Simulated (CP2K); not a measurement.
**NEXAFS of vinylketene from linear-response TDDFT**

Aim: the absorption lines of gas-phase vinylketene (O K edge), atom by atom, and how they depend on functional, basis and the core-level correction.

Method: linear-response TDDFT with core-valence separation, all-electron GAPW, in CP2K 2026.2.

This is a report of a sequence of runs, with most program output left out.

## (1) Starting point

Bond lengths: C1–C2 1.338 Å, C2–C3 1.442 Å, C3–C4 1.300 Å, C4–O5 1.176 Å, C1–H6 1.086 Å, C1–H7 1.086 Å, C2–H8 1.090 Å, C3–H9 1.083 Å. Angles: C1–C2–C3 123.2°, C1–C2–H8 119.2°, C3–C2–H8 117.7°, C2–C1–H6 122.5°, C2–C1–H7 120.4°, H6–C1–H7 117.1°, C2–C3–C4 122.1°, C2–C3–H9 119.3°, C4–C3–H9 118.6°, C3–C4–O5 179.9°.

## (2) Relaxing the start structure

The start structure is a rough guess, built from the bonding pattern.

run.inp

```
&GLOBAL
  PROJECT mol
  RUN_TYPE GEO_OPT
  PRINT_LEVEL LOW
  PREFERRED_DIAG_LIBRARY SCALAPACK
&END GLOBAL
&MOTION
  &GEO_OPT
    OPTIMIZER BFGS
    MAX_ITER 60
    MAX_FORCE 6.0E-4
    MAX_DR 6.0E-3
    RMS_DR 3.0E-3
  &END GEO_OPT
&END MOTION
&FORCE_EVAL
  &DFT
    BASIS_SET_FILE_NAME BASIS_MOLOPT_UZH
    POTENTIAL_FILE_NAME POTENTIAL_UZH
    CHARGE 0
    &MGRID
      CUTOFF 320
      REL_CUTOFF 40
    &END MGRID
    &SCF
      EPS_SCF 1.0E-6
      MAX_SCF 60
    &END SCF
    &XC
      &XC_FUNCTIONAL PBE
      &END XC_FUNCTIONAL
    &END XC
  &END DFT
  &SUBSYS
    &CELL
      ABC 13 13 13
      PERIODIC XYZ
    &END CELL
    &TOPOLOGY
      &CENTER_COORDINATES
      &END CENTER_COORDINATES
    &END TOPOLOGY
    &COORD
      C    -1.501100    0.432600   -0.457500
      C    -0.416400    0.234200    0.301000
      C     0.802500   -0.350500   -0.202100
      C     1.843800   -0.533500    0.554000
      O     2.786700   -0.699900    1.236000
      H    -1.535200    0.164600   -1.509100
      H    -2.396200    0.877100   -0.031300
      H    -0.442600    0.524100    1.351200
      H     0.858500   -0.648800   -1.242200
    &END COORD
    &KIND C
      BASIS_SET TZV2P-MOLOPT-PBE-GTH-q4
      POTENTIAL GTH-PBE-q4
    &END KIND
    &KIND O
      BASIS_SET TZV2P-MOLOPT-PBE-GTH-q6
      POTENTIAL GTH-PBE-q6
    &END KIND
    &KIND H
      BASIS_SET TZV2P-MOLOPT-PBE-GTH-q1
      POTENTIAL GTH-PBE-q1
    &END KIND
  &END SUBSYS
&END FORCE_EVAL
```

Started as:

```bash
$ OMP_NUM_THREADS=2 cp2k.psmp -i run.inp -o run.out
```

The job ended after 3.4 min (2 threads of Arm Neoverse V1, shared host; peak memory 1.1 GiB; 5.7 min of CPU time).

The optimisation converged. Bond lengths (Å): C1–C2 1.346, C2–C3 1.456, C3–C4 1.327, C4–O5 1.176, C–H 1.088 to 1.092.

## (3) O K edge, PBEh(45%), aug-cc-pVDZ

One atom of each bonding pattern is excited: O5 (bonded to C).

run.inp

```
&GLOBAL
  PROJECT mol
  RUN_TYPE ENERGY
  PRINT_LEVEL LOW
  PREFERRED_DIAG_LIBRARY SCALAPACK
&END GLOBAL
&FORCE_EVAL
  &DFT
    BASIS_SET_FILE_NAME EMSL_BASIS_SETS
    POTENTIAL_FILE_NAME POTENTIAL
    AUTO_BASIS RI_XAS MEDIUM
    CHARGE 0
    &MGRID
      CUTOFF 300
      REL_CUTOFF 50
      NGRIDS 5
    &END MGRID
    &QS
      METHOD GAPW
    &END QS
    &POISSON
      PERIODIC NONE
      PSOLVER WAVELET
    &END POISSON
    &SCF
      SCF_GUESS ATOMIC
      EPS_SCF 1.0E-07
      MAX_SCF 60
    &END SCF
    &XC
      &XC_FUNCTIONAL
        &HYB_GGA_XC_PBEH
          _BETA 0.45
        &END HYB_GGA_XC_PBEH
      &END XC_FUNCTIONAL
      &HF
        FRACTION 0.45
        &MEMORY
          MAX_MEMORY 4800
        &END MEMORY
      &END HF
    &END XC
    &XAS_TDP
      &DONOR_STATES
        DEFINE_EXCITED BY_INDEX
        ATOM_LIST 5
        STATE_TYPES 1s
        N_SEARCH 5
        LOCALIZE
      &END DONOR_STATES
      TAMM_DANCOFF T
      N_EXCITED 30
      GRID O 150 200
      &KERNEL
        RI_REGION 3
        &XC_FUNCTIONAL
          &HYB_GGA_XC_PBEH
            _BETA 0.45
          &END HYB_GGA_XC_PBEH
        &END XC_FUNCTIONAL
        &EXACT_EXCHANGE
          FRACTION 0.45
        &END EXACT_EXCHANGE
      &END KERNEL
    &END XAS_TDP
    &LOCALIZE
    &END LOCALIZE
  &END DFT
  &SUBSYS
    &CELL
      ABC 14 14 14
      PERIODIC NONE
    &END CELL
    &TOPOLOGY
      &CENTER_COORDINATES
      &END CENTER_COORDINATES
    &END TOPOLOGY
    &COORD
      C    -1.528381    0.444903   -0.470509
      C    -0.433969    0.241210    0.285458
      C     0.807439   -0.349869   -0.193651
      C     1.868905   -0.546014    0.577994
      O     2.808459   -0.721712    1.262964
      H    -1.559664    0.173379   -1.526231
      H    -2.422987    0.890417   -0.040248
      H    -0.454224    0.530342    1.338267
      H     0.914423   -0.662655   -1.234044
    &END COORD
    &KIND C
      BASIS_SET aug-cc-pVDZ
      POTENTIAL ALL
    &END KIND
    &KIND O
      BASIS_SET aug-cc-pVDZ
      POTENTIAL ALL
    &END KIND
    &KIND H
      BASIS_SET aug-cc-pVDZ
      POTENTIAL ALL
    &END KIND
  &END SUBSYS
&END FORCE_EVAL
```

Wall time 76 s (2 threads); peak memory 1.8 GiB.

151 basis functions. The leading line of an atom is its first one with 35 % of the strongest within 2.5 eV of its lowest line over the strength cut. The first lines with a strength over 0.0015, states within 0.01 eV together:

```csv
atom,energy (eV),states,"strength, one atom"
O5 (bonded to C),528.23,1,0.0425
,531.53,1,0.0246
,533.04,1,0.0021
,534.91,1,0.0031
,535.19,1,0.0051
,535.54,1,0.0078
,536.40,1,0.0016
```

On this uncorrected scale the thresholds (GW2X ionisation energy less its shift, from the run below) lie at O5 535.2 eV; lines above them are discretised continuum.

Broadened with Gaussians of full width 0.5 eV, alike atoms added (oscillator strength per eV; rows of zeros left out):

```csv
E (eV),sum
527.75,0.007
528.00,0.046
528.25,0.079
528.50,0.035
528.75,0.004
531.00,0.002
531.25,0.019
531.50,0.045
531.75,0.027
532.00,0.004
532.75,0.002
533.00,0.004
533.25,0.002
534.25,0.001
534.50,0.002
534.75,0.006
535.00,0.013
535.25,0.017
535.50,0.019
535.75,0.009
536.00,0.002
536.25,0.004
536.50,0.005
536.75,0.003
537.00,0.001
537.25,0.001
537.50,0.003
537.75,0.013
538.00,0.019
538.25,0.010
538.50,0.005
538.75,0.015
539.00,0.030
539.25,0.021
539.50,0.007
539.75,0.007
540.00,0.009
540.25,0.004
540.50,0.002
540.75,0.001
```

## (4) GW2X correction, O K edge

Changed: GW2X switched on. The orbitals of the earlier run with this functional and basis are copied in, so most of the SCF is skipped.

run.inp: that of step 3 with these lines changed.

```diff
@@ -25,3 +25,3 @@
     &SCF
-      SCF_GUESS ATOMIC
+      SCF_GUESS RESTART
       EPS_SCF 1.0E-07
@@ -64,2 +64,4 @@
       &END KERNEL
+      &GW2X
+      &END GW2X
     &END XAS_TDP
```

The job ended after 18 s (2 threads; peak memory 1.7 GiB; 29 s of CPU time).

The closing ENERGY line (-228.624 Ha) differs from the SCF total energy (-229.769 Ha); it is printed after the GW2X step and isn't used here.

Against PBEh(45%) in aug-cc-pVDZ, the leading line moves by +4.68 eV, to 532.91 eV.

```
atom  GW2X shift (eV)  core ionisation energy (eV)  leading line (eV)  term value (eV)
  O5             4.68                       539.89             532.91             6.98
```

## (5) Another functional, O K edge

Changed: functional from PBEh(45%) to BHandHLYP.

run.inp: that of step 3 with these lines changed.

```diff
@@ -31,8 +31,7 @@
       &XC_FUNCTIONAL
-        &HYB_GGA_XC_PBEH
-          _BETA 0.45
-        &END HYB_GGA_XC_PBEH
+        &HYB_GGA_XC_BHANDHLYP
+        &END HYB_GGA_XC_BHANDHLYP
       &END XC_FUNCTIONAL
       &HF
-        FRACTION 0.45
+        FRACTION 0.5
         &MEMORY
@@ -56,8 +55,7 @@
         &XC_FUNCTIONAL
-          &HYB_GGA_XC_PBEH
-            _BETA 0.45
-          &END HYB_GGA_XC_PBEH
+          &HYB_GGA_XC_BHANDHLYP
+          &END HYB_GGA_XC_BHANDHLYP
         &END XC_FUNCTIONAL
         &EXACT_EXCHANGE
-          FRACTION 0.45
+          FRACTION 0.5
         &END EXACT_EXCHANGE
```

It took 75 s on 2 threads; peak memory 1.8 GiB.

Against PBEh(45%) in aug-cc-pVDZ, the leading line moves by +2.28 eV, to 530.51 eV. The next line of O5 over the strength cut lies 3.74 eV higher, against 3.30.

## (6) GW2X on another functional, O K edge

Changed: functional from PBEh(45%) to BHandHLYP and GW2X switched on. The orbitals of the earlier run with this functional and basis are copied in, so most of the SCF is skipped.

run.inp: that of step 3 with these lines changed.

```diff
@@ -25,3 +25,3 @@
     &SCF
-      SCF_GUESS ATOMIC
+      SCF_GUESS RESTART
       EPS_SCF 1.0E-07
@@ -31,8 +31,7 @@
       &XC_FUNCTIONAL
-        &HYB_GGA_XC_PBEH
-          _BETA 0.45
-        &END HYB_GGA_XC_PBEH
+        &HYB_GGA_XC_BHANDHLYP
+        &END HYB_GGA_XC_BHANDHLYP
       &END XC_FUNCTIONAL
       &HF
-        FRACTION 0.45
+        FRACTION 0.5
         &MEMORY
@@ -56,10 +55,11 @@
         &XC_FUNCTIONAL
-          &HYB_GGA_XC_PBEH
-            _BETA 0.45
-          &END HYB_GGA_XC_PBEH
+          &HYB_GGA_XC_BHANDHLYP
+          &END HYB_GGA_XC_BHANDHLYP
         &END XC_FUNCTIONAL
         &EXACT_EXCHANGE
-          FRACTION 0.45
+          FRACTION 0.5
         &END EXACT_EXCHANGE
       &END KERNEL
+      &GW2X
+      &END GW2X
     &END XAS_TDP
```

It took 18 s on 2 threads; peak memory 1.7 GiB; 30 s of CPU time.

The closing ENERGY line (-228.625 Ha) differs from the SCF total energy (-229.889 Ha); it is printed after the GW2X step and isn't used here.

Against PBEh(45%) in aug-cc-pVDZ, the leading line moves by +3.69 eV, to 531.92 eV. The next line of O5 over the strength cut lies 3.74 eV higher, against 3.30.

| atom | GW2X shift (eV) | core ionisation energy (eV) | leading line (eV) | term value (eV) |
| --- | --- | --- | --- | --- |
| O5 | 1.40 | 539.64 | 531.92 | 7.72 |

## (7) Another basis, O K edge

Changed: basis from aug-cc-pVDZ to aug-pc-1.

run.inp: that of step 3 with these lines changed.

```diff
@@ -89,3 +89,3 @@
     &KIND C
-      BASIS_SET aug-cc-pVDZ
+      BASIS_SET aug-pc-1
       POTENTIAL ALL
@@ -93,3 +93,3 @@
     &KIND O
-      BASIS_SET aug-cc-pVDZ
+      BASIS_SET aug-pc-1
       POTENTIAL ALL
@@ -97,3 +97,3 @@
     &KIND H
-      BASIS_SET aug-cc-pVDZ
+      BASIS_SET aug-pc-1
       POTENTIAL ALL
```

Elapsed: 70 s, on 2 threads; peak memory 1.8 GiB; 1.9 min of CPU time.

Against PBEh(45%) in aug-cc-pVDZ, the leading line moves by -0.57 eV, to 527.66 eV.

```
            atom  energy (eV)  states  strength, one atom
O5 (bonded to C)       527.66       1              0.0439
                       530.99       1              0.0256
                       532.47       1              0.0022
                       534.21       1              0.0018
```

## (8) Full TDDFT, O K edge

Changed: the Tamm–Dancoff approximation dropped. The orbitals of the earlier run with this functional and basis are copied in, so most of the SCF is skipped.

run.inp: that of step 3 with these lines changed.

```diff
@@ -25,3 +25,3 @@
     &SCF
-      SCF_GUESS ATOMIC
+      SCF_GUESS RESTART
       EPS_SCF 1.0E-07
@@ -50,3 +50,3 @@
       &END DONOR_STATES
-      TAMM_DANCOFF T
+      TAMM_DANCOFF F
       N_EXCITED 30
```

The job ended after 16 s (2 threads; peak memory 1.7 GiB; 27 s of CPU time).

Against PBEh(45%) in aug-cc-pVDZ, the leading line moves by -0.01 eV, to 528.22 eV.

## (9) A changed run, O K edge

In this try the input is made faulty on purpose, to show what that does.

run.inp: that of step 3 with these lines changed.

```diff
@@ -27,3 +27,3 @@
       EPS_SCF 1.0E-07
-      MAX_SCF 60
+      MAX_SCF 3
     &END SCF
```

Elapsed: 19 s, on 2 threads; peak memory 1.7 GiB.

The run stopped without converging, so none of its numbers is a property of the system.

The fault put into the input: the SCF is cut at three steps.

## (10) The O K edge level by level

```csv
level,exact exchange (%),O5 (eV)
PBEh(45%),45,528.23
BHandHLYP,50,530.51
PBEh(45%) + GW2X,45,532.91
BHandHLYP + GW2X,50,531.92
```

Leading lines.

## (11) Summary of results

| Property | Result |
| --- | --- |
| O 1s ionisation energy, PBEh(45%) + GW2X | O5 539.89 eV |
| O K edge, leading lines, PBEh(45%) + GW2X | O5 532.91 eV |

With GW2X the ionisation energy of O5 follows the functional less (539.89 and 539.64 eV) than the term value does (6.98 and 7.72 eV). At the O K edge the leading line of O5 moves from 528.2 eV (PBEh(45%)) to 530.5 eV (BHandHLYP); with GW2X it lies at 532.9 eV (PBEh(45%)) and 531.9 eV (BHandHLYP). Lines are vertical, at one geometry, with no vibrational structure. GW2X ionisation energies and lines can be off by 1 to 2 eV either way, and a good line position may hide errors that cancel. These values hold no scalar relativity, about 0.4 eV for O 1s. Rydberg lines, and the discretised continuum above threshold, depend on the basis and the box.

[Logs are printed without paths, hosts, clocks, repeated set-up lines and the standing remarks that a program may print on its own settings, such as how far it seeks lower states.]

[Hosts, paths, dates, database ids (printed as entryN), source tags and the programs' standing remarks are cut or masked in the printed files.]
